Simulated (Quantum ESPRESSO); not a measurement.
**Easy axis of FeCo (c/a = 1.140) with Quantum ESPRESSO**

Which axis do the moments of FeCo (c/a = 1.140) prefer, and by how much?

Method: PBE; plane waves with PseudoDojo 0.4.1 SR PBE standard potentials, then spin–orbit coupling on the fully relativistic files of the same set, in Quantum ESPRESSO 7.5.

## (1) The structure

It takes space group P4/mmm (No. 123, tetragonal). The conventional cell has a = 2.735 Å, b = 2.735 Å, c = 3.118 Å, α = 90.00°, β = 90.00°, γ = 90.00°. Nearest to Fe lie 8 Co at 2.48 Å and 4 Fe at 2.73 Å. Co has 8 Fe at 2.48 Å and 4 Co at 2.73 Å nearest. Farther neighbours are not listed.

The lattice constants were typed from memory of published values and not checked against a source; the cell is strained from them at fixed volume.

## (2) Collinear run on scalar-relativistic files

Input file pw.in:

```
&CONTROL
  calculation = 'scf'
  prefix = 'pwscf'
  outdir = './tmp'
  pseudo_dir = './pseudo'
  disk_io = 'low'
/
&SYSTEM
  ibrav = 0
  celldm(1) = 8
  nat = 2
  ntyp = 2
  ecutwfc = 82
  nbnd = 26
  occupations = 'smearing'
  smearing = 'fd'
  degauss = 0.00367493
  nspin = 2
  starting_magnetization(1) = 0.175
  starting_magnetization(2) = 0.1176
/
&ELECTRONS
  conv_thr = 4d-11
  electron_maxstep = 150
  mixing_beta = 0.3
/
ATOMIC_SPECIES
Fe     55.8450 Fe.upf
Co     58.9332 Co.upf
CELL_PARAMETERS alat
   0.6460272059272    0.0000000000000    0.0000000000000
   0.0000000000000    0.6460272059272    0.0000000000000
   0.0000000000000    0.0000000000000    0.7364711517621
ATOMIC_POSITIONS crystal
Fe      0.0000000000    0.0000000000    0.0000000000
Co      0.5000000000    0.5000000000    0.5000000000
K_POINTS automatic
10 10 10 0 0 0
```

The run is started by

```
$ OMP_NUM_THREADS=1 mpirun -n 4 pw.x -nk 4 -in pw.in > pw.out
```

The program printed:

```text
Program PWSCF v.7.5 starts

     Message from routine setup:
     using ibrav=0 with symmetry is DISCOURAGED, use correct ibrav instead

     K-points division:     npool     =       4
     Subspace diagonalization in iterative solution of the eigenvalue problem:

     G-vector sticks info
     --------------------
     sticks:   dense  smooth     PW     G-vecs:    dense   smooth      PW
     Sum         697     697    221                15713    15713    2727

     Using Slab Decomposition

     bravais-lattice index     =            0
     lattice parameter (alat)  =       8.0000  a.u.
     unit-cell volume          =     157.3719 (a.u.)^3
     number of atoms/cell      =            2
     number of atomic types    =            2
     number of electrons       =        33.00
     number of Kohn-Sham states=           26
     kinetic-energy cutoff     =      82.0000  Ry
     charge density cutoff     =     328.0000  Ry
     scf convergence threshold =      4.0E-11
     mixing beta               =       0.3000
     number of iterations used =            8  plain     mixing
     Exchange-correlation= PBE
                           (   1   4   3   4   0   0   0)

     celldm(1)=   8.000000  celldm(2)=   0.000000  celldm(3)=   0.000000
     celldm(4)=   0.000000  celldm(5)=   0.000000  celldm(6)=   0.000000

     crystal axes: (cart. coord. in units of alat)
               a(1) = (   0.646027   0.000000   0.000000 )
               a(2) = (   0.000000   0.646027   0.000000 )
               a(3) = (   0.000000   0.000000   0.736471 )

     reciprocal axes: (cart. coord. in units 2 pi/alat)
               b(1) = (  1.547922  0.000000  0.000000 )
               b(2) = (  0.000000  1.547922  0.000000 )
               b(3) = (  0.000000  0.000000  1.357826 )

     PseudoPot. # 1 for Fe read from file:
     Fe.upf
     Pseudo is Norm-conserving + core correction, Zval = 16.0
     Generated using ONCVPSP code by D. R. Hamann
     Using radial grid of 1426 points,  6 beta functions with:
                l(1) =   0
                l(2) =   0
                l(3) =   1
                l(4) =   1
                l(5) =   2
                l(6) =   2

     PseudoPot. # 2 for Co read from file:
     Co.upf
     Pseudo is Norm-conserving + core correction, Zval = 17.0
     Generated using ONCVPSP code by D. R. Hamann
     Using radial grid of 1388 points,  6 beta functions with:
                l(1) =   0
                l(2) =   0
                l(3) =   1
                l(4) =   1
                l(5) =   2
                l(6) =   2

     atomic species   valence    mass     pseudopotential
     Fe               16.00    55.84500     Fe( 1.00)
     Co               17.00    58.93320     Co( 1.00)

     Starting magnetic structure
     atomic species   magnetization
     Fe              0.175
     Co              0.118

     16 Sym. Ops., with inversion, found

   Cartesian axes

     site n.     atom                  positions (alat units)
         1        Fe     tau(   1) = (   0.0000000   0.0000000   0.0000000  )
         2        Co     tau(   2) = (   0.3230136   0.3230136   0.3682356  )

     number of k points=   126  Fermi-Dirac smearing, width (Ry)=  0.0037

     Number of k-points >= 100: set verbosity='high' to print them.

     Dense  grid:    15713 G-vectors     FFT dimensions: (  30,  30,  36)

     Generating pointlists ...
     new r_m :   0.2420 (alat units)  1.9363 (a.u.) for type    1
     new r_m :   0.2420 (alat units)  1.9363 (a.u.) for type    2

     Initial potential from superposition of free atoms

     starting charge      32.9993, renormalised to      33.0000
     Starting wfcs are   20 randomized atomic wfcs +    6 random wfcs

     Self-consistent Calculation

     iteration #  1     ecut=    82.00 Ry     beta= 0.30
     Davidson diagonalization with overlap
     ethr =  1.00E-02,  avg # of iterations =  3.6

     Threshold (ethr) on eigenvalues was too large:
     Diagonalizing with lowered threshold

     Davidson diagonalization with overlap
     ethr =  4.78E-04,  avg # of iterations =  1.1

     total energy              =    -556.68967908 Ry
     estimated scf accuracy    <       0.15767866 Ry

     total magnetization       =     4.39 Bohr mag/cell
     absolute magnetization    =     4.43 Bohr mag/cell

     iteration #  2     ecut=    82.00 Ry     beta= 0.30
     Davidson diagonalization with overlap
     ethr =  4.78E-04,  avg # of iterations =  1.6

     total energy              =    -556.61634742 Ry
     estimated scf accuracy    <       2.47055498 Ry

     total magnetization       =     4.35 Bohr mag/cell
     absolute magnetization    =     4.42 Bohr mag/cell

     iteration #  3     ecut=    82.00 Ry     beta= 0.30
     Davidson diagonalization with overlap
     ethr =  4.78E-04,  avg # of iterations =  1.2

     total energy              =    -556.74894895 Ry
     estimated scf accuracy    <       0.02633757 Ry

     total magnetization       =     4.39 Bohr mag/cell
     absolute magnetization    =     4.48 Bohr mag/cell

     [... further iterations left out ...]

     iteration # 12     ecut=    82.00 Ry     beta= 0.30
     Davidson diagonalization with overlap
     ethr =  2.65E-10,  avg # of iterations =  1.0

     total energy              =    -556.75730483 Ry
     estimated scf accuracy    <          8.6E-09 Ry

     total magnetization       =     4.50 Bohr mag/cell
     absolute magnetization    =     4.81 Bohr mag/cell

     iteration # 13     ecut=    82.00 Ry     beta= 0.30
     Davidson diagonalization with overlap
     ethr =  2.59E-11,  avg # of iterations =  1.4

     total energy              =    -556.75730483 Ry
     estimated scf accuracy    <          9.1E-10 Ry

     total magnetization       =     4.50 Bohr mag/cell
     absolute magnetization    =     4.81 Bohr mag/cell

     iteration # 14     ecut=    82.00 Ry     beta= 0.30
     Davidson diagonalization with overlap
     ethr =  2.77E-12,  avg # of iterations =  1.2

     total energy              =    -556.75730483 Ry
     estimated scf accuracy    <          6.1E-11 Ry

     total magnetization       =     4.50 Bohr mag/cell
     absolute magnetization    =     4.81 Bohr mag/cell

     iteration # 15     ecut=    82.00 Ry     beta= 0.30
     Davidson diagonalization with overlap
     ethr =  1.86E-13,  avg # of iterations =  2.0

     Magnetic moment per site  (integrated on atomic sphere of radius R)
     atom   1 (R=0.242)  charge= 14.3729  magn=  2.8483
     atom   2 (R=0.242)  charge= 15.5716  magn=  1.7775

     End of self-consistent calculation

     Number of k-points >= 100: set verbosity='high' to print the bands.

     the Fermi energy is    18.2595 ev

!    total energy              =    -556.75730483 Ry
     estimated scf accuracy    <          1.6E-11 Ry
     smearing contrib. (-TS)   =      -0.00102897 Ry
     internal energy E=F+TS    =    -556.75627586 Ry

     The total energy is F=E-TS. E is the sum of the following terms:
     one-electron contribution =    -238.21134775 Ry
     hartree contribution      =     140.27360341 Ry
     xc contribution           =     -91.65413634 Ry
     ewald contribution        =    -367.16439518 Ry

     total magnetization       =     4.50 Bohr mag/cell
     absolute magnetization    =     4.81 Bohr mag/cell

     convergence has been achieved in  15 iterations

=------------------------------------------------------------------------------=
   JOB DONE.
=------------------------------------------------------------------------------=
```

Elapsed: 59 s, on 4 MPI ranks of Arm Neoverse V1, shared host; peak memory 0.42 GiB; 3.9 min of CPU time.

Spin moment in the atom's sphere by atom:

| atom | spin moment in the atom's sphere (μB) |
| --- | --- |
| Fe1 | 2.85 |
| Co2 | 1.78 |

Read from the output:

```yaml
smearing_term_ts: 0.01400 eV
magnetization: 4.495 μB
absolute_magnetization: 4.811 μB
final_state: ferromagnetic
```

## (3) One pass along [001] on 10×10×10

Each pass runs in a folder of its own that holds a copy of a collinear save from that input. The collinear spin density is turned to the axis, and its potential is diagonalised once with spin–orbit coupling on fully relativistic PseudoDojo files; the sums over occupied states, with the smearing term, are then compared.

Input file pass.in:

```
&CONTROL
  calculation = 'nscf'
  prefix = 'pwscf'
  outdir = './tmp'
  pseudo_dir = './pseudo_fr'
  disk_io = 'nowf'
/
&SYSTEM
  ibrav = 0
  celldm(1) = 8
  nat = 2
  ntyp = 2
  ecutwfc = 82
  nbnd = 48
  occupations = 'smearing'
  smearing = 'fd'
  degauss = 0.00367493
  noncolin = .true.
  lspinorb = .true.
  lforcet = .true.
  starting_magnetization(1) = 0.175
  angle1(1) = 0
  angle2(1) = 0
  starting_magnetization(2) = 0.1176
  angle1(2) = 0
  angle2(2) = 0
/
&ELECTRONS
  conv_thr = 4d-11
  electron_maxstep = 150
  mixing_beta = 0.3
  startingpot = 'file'
  startingwfc = 'random'
  diago_thr_init = 1d-09
  diago_full_acc = .true.
/
ATOMIC_SPECIES
Fe     55.8450 Fe.upf
Co     58.9332 Co.upf
CELL_PARAMETERS alat
   0.6460272059272    0.0000000000000    0.0000000000000
   0.0000000000000    0.6460272059272    0.0000000000000
   0.0000000000000    0.0000000000000    0.7364711517621
ATOMIC_POSITIONS crystal
Fe      0.0000000000    0.0000000000    0.0000000000
Co      0.5000000000    0.5000000000    0.5000000000
K_POINTS automatic
10 10 10 0 0 0
```

The run is started by

```
$ OMP_NUM_THREADS=1 mpirun -n 4 pw.x -nk 4 -in pass.in > pass.out
```

The program printed:

```text
[banner, memory and clock lines left out]
Program PWSCF v.7.5 starts

     Fixed quantization axis for GGA:     0.000000    0.000000    1.000000
     Message from routine setup:
     using ibrav=0 with symmetry is DISCOURAGED, use correct ibrav instead

     bravais-lattice index     =            0
     lattice parameter (alat)  =       8.0000  a.u.
     unit-cell volume          =     157.3719 (a.u.)^3
     number of atoms/cell      =            2
     number of atomic types    =            2
     number of electrons       =        33.00
     number of Kohn-Sham states=           48
     kinetic-energy cutoff     =      82.0000  Ry
     charge density cutoff     =     328.0000  Ry
     Exchange-correlation= PBE
                           (   1   4   3   4   0   0   0)
     Noncollinear calculation with spin-orbit

     [... lines left out ...]
     PseudoPot. # 1 for Fe read from file:
     Fe.upf
     Pseudo is Norm-conserving + core correction, Zval = 16.0

     PseudoPot. # 2 for Co read from file:
     Co.upf
     Pseudo is Norm-conserving + core correction, Zval = 17.0

     atomic species   valence    mass     pseudopotential
     Fe               16.00    55.84500     Fe( 1.00)
     Co               17.00    58.93320     Co( 1.00)

     16 Sym. Ops., with inversion, found

   Cartesian axes

     site n.     atom                  positions (alat units)
         1        Fe     tau(   1) = (   0.0000000   0.0000000   0.0000000  )
         2        Co     tau(   2) = (   0.3230136   0.3230136   0.3682356  )

     number of k points=   126  Fermi-Dirac smearing, width (Ry)=  0.0037

     Number of k-points >= 100: set verbosity='high' to print them.

     Dense  grid:    15713 G-vectors     FFT dimensions: (  30,  30,  36)

     Generating pointlists ...
     new r_m :   0.2420 (alat units)  1.9363 (a.u.) for type    1
     new r_m :   0.2420 (alat units)  1.9363 (a.u.) for type    2
     Message from routine read_rhog:
     some spin components not found

 -----------
Spin angles Theta, Phi (degree) =   0.0000  0.0000
 -----------

     The potential is recalculated from file :
     [... lines left out ...]
     Starting wfcs are random

     Band Structure Calculation
     Davidson diagonalization with overlap

     ethr =  1.00E-09,  avg # of iterations = 28.0

     End of band structure calculation

     Number of k-points >= 100: set verbosity='high' to print the bands.

     the Fermi energy is    18.2786 ev
     (compare with:    18.2595 eV, computed in scf)
```

It took 74 s on 4 MPI ranks; peak memory 0.27 GiB.

## (4) One pass along [100] on 10×10×10

Changes to pass.in since step 3:

```diff
@@ -21,6 +21,6 @@
   starting_magnetization(1) = 0.175
-  angle1(1) = 0
+  angle1(1) = 90
   angle2(1) = 0
   starting_magnetization(2) = 0.1176
-  angle1(2) = 0
+  angle1(2) = 90
   angle2(2) = 0
```

The program printed:

```text
     [... lines left out ...]
Program PWSCF v.7.5 starts
     [... lines left out ...]
     number of atoms/cell      =            2
     [... lines left out ...]
     number of electrons       =        33.00
     number of Kohn-Sham states=           48
     kinetic-energy cutoff     =      82.0000  Ry
     charge density cutoff     =     328.0000  Ry
     [... lines left out ...]
     Noncollinear calculation with spin-orbit
     [... lines left out ...]
      8 Sym. Ops., with inversion, found
     [... lines left out ...]
     number of k points=   216  Fermi-Dirac smearing, width (Ry)=  0.0037
     [... lines left out ...]
Spin angles Theta, Phi (degree) =  90.0000  0.0000
     [... lines left out ...]
     the Fermi energy is    18.2783 ev
     (compare with:    18.2595 eV, computed in scf)
```

Wall time 2 min (4 MPI ranks); peak memory 0.27 GiB.

## (5) One pass along [001] on 14×14×14

Changes to pass.in since step 4:

```diff
@@ -21,6 +21,6 @@
   starting_magnetization(1) = 0.175
-  angle1(1) = 90
+  angle1(1) = 0
   angle2(1) = 0
   starting_magnetization(2) = 0.1176
-  angle1(2) = 90
+  angle1(2) = 0
   angle2(2) = 0
@@ -47,2 +47,2 @@
 K_POINTS automatic
-10 10 10 0 0 0
+14 14 14 0 0 0
```

The program printed:

```text
     [... lines left out ...]
Program PWSCF v.7.5 starts
     [... lines left out ...]
     number of atoms/cell      =            2
     [... lines left out ...]
     number of electrons       =        33.00
     number of Kohn-Sham states=           48
     kinetic-energy cutoff     =      82.0000  Ry
     charge density cutoff     =     328.0000  Ry
     [... lines left out ...]
     Noncollinear calculation with spin-orbit
     [... lines left out ...]
     16 Sym. Ops., with inversion, found
     [... lines left out ...]
     number of k points=   288  Fermi-Dirac smearing, width (Ry)=  0.0037
     [... lines left out ...]
Spin angles Theta, Phi (degree) =   0.0000  0.0000
     [... lines left out ...]
     the Fermi energy is    18.2705 ev
     (compare with:    18.2595 eV, computed in scf)
```

Elapsed: 2.6 min, on 4 MPI ranks; peak memory 0.27 GiB; 11 min of CPU time.

## (6) One pass along [100] on 14×14×14

Changes to pass.in since step 5:

```diff
@@ -21,6 +21,6 @@
   starting_magnetization(1) = 0.175
-  angle1(1) = 0
+  angle1(1) = 90
   angle2(1) = 0
   starting_magnetization(2) = 0.1176
-  angle1(2) = 0
+  angle1(2) = 90
   angle2(2) = 0
```

The program printed:

```text
     [... lines left out ...]
Program PWSCF v.7.5 starts
     [... lines left out ...]
     number of atoms/cell      =            2
     [... lines left out ...]
     number of electrons       =        33.00
     number of Kohn-Sham states=           48
     kinetic-energy cutoff     =      82.0000  Ry
     charge density cutoff     =     328.0000  Ry
     [... lines left out ...]
     Noncollinear calculation with spin-orbit
     [... lines left out ...]
      8 Sym. Ops., with inversion, found
     [... lines left out ...]
     number of k points=   512  Fermi-Dirac smearing, width (Ry)=  0.0037
     [... lines left out ...]
Spin angles Theta, Phi (degree) =  90.0000  0.0000
     [... lines left out ...]
     the Fermi energy is    18.2702 ev
     (compare with:    18.2595 eV, computed in scf)
```

It took 4.6 min on 4 MPI ranks; peak memory 0.27 GiB; 19 min of CPU time.

## (7) The smearing term

The sum of energies times occupations is what pw.x prints as eband (for fewer than 100 k points). With Fermi–Dirac smearing the quantity to compare holds −TS as well, computed here from the energies and weights in the run's XML file (meV a cell, from the first axis, mesh 14×14×14):

| axis | plain sum | −TS | free energy |
| --- | --- | --- | --- |
| [001] | 0.0000 | 0.0000 | 0.0000 |
| [100] | 0.2567 | 0.0148 | 0.2715 |

## (8) Side by side

A pass yields neither state nor moment: for the force theorem these columns are the collinear run's. Anisotropy, by row:

| way | mesh | axis | state | energy less the first axis' (meV a primitive cell) | largest spin moment (μB) | CPU time (s) |
| --- | --- | --- | --- | --- | --- | --- |
| force theorem | 10x10x10 | [001] | ferromagnetic | 0 | 2.848 | 296.5 |
| force theorem | 10x10x10 | [100] | ferromagnetic | 0.2745 | 2.848 | 475.3 |
| force theorem | 14x14x14 | [001] | ferromagnetic | 0 | 2.848 | 634.4 |
| force theorem | 14x14x14 | [100] | ferromagnetic | 0.2715 | 2.848 | 1113 |

## (9) Results

```
state                                         : ferromagnetic
largest spin moment                           : 2.85 μB
easy axis of those tried, on this mesh        : [001]
energy along [100] less [001] (force theorem) : 0.271 meV a primitive cell, 1.9 MJ/m³
```

On 14×14×14, leaving out the smearing term would shift a difference by 0.015 meV, against 0.27 meV for the largest. On this mesh the moments prefer [001] among the axes tried. By the force theorem the difference for the second axis goes 0.27 meV on 10×10×10 and 0.27 meV on 14×14×14, settled within a tenth between the last two meshes. Shape anisotropy is not included. The moments were started parallel in the primitive cell; if the crystal orders otherwise, its anisotropy is another. The cutoff lies under the 96 Ry that these files are usually run at.

[Logs and program files are shortened in this print: banners, set-up blocks, solver, clock and traceback lines can be left out without a mark of their own.]

[Logs are printed without paths, hosts, clocks, repeated set-up lines and the standing remarks that a program may print on its own settings, such as how far it seeks lower states.]

[Hosts, paths, dates, database ids (printed as entryN), source tags and the programs' standing remarks are cut or masked in the printed files.]

[Where a cell is said to come from a database of computed structures, the database is the Materials Project.]
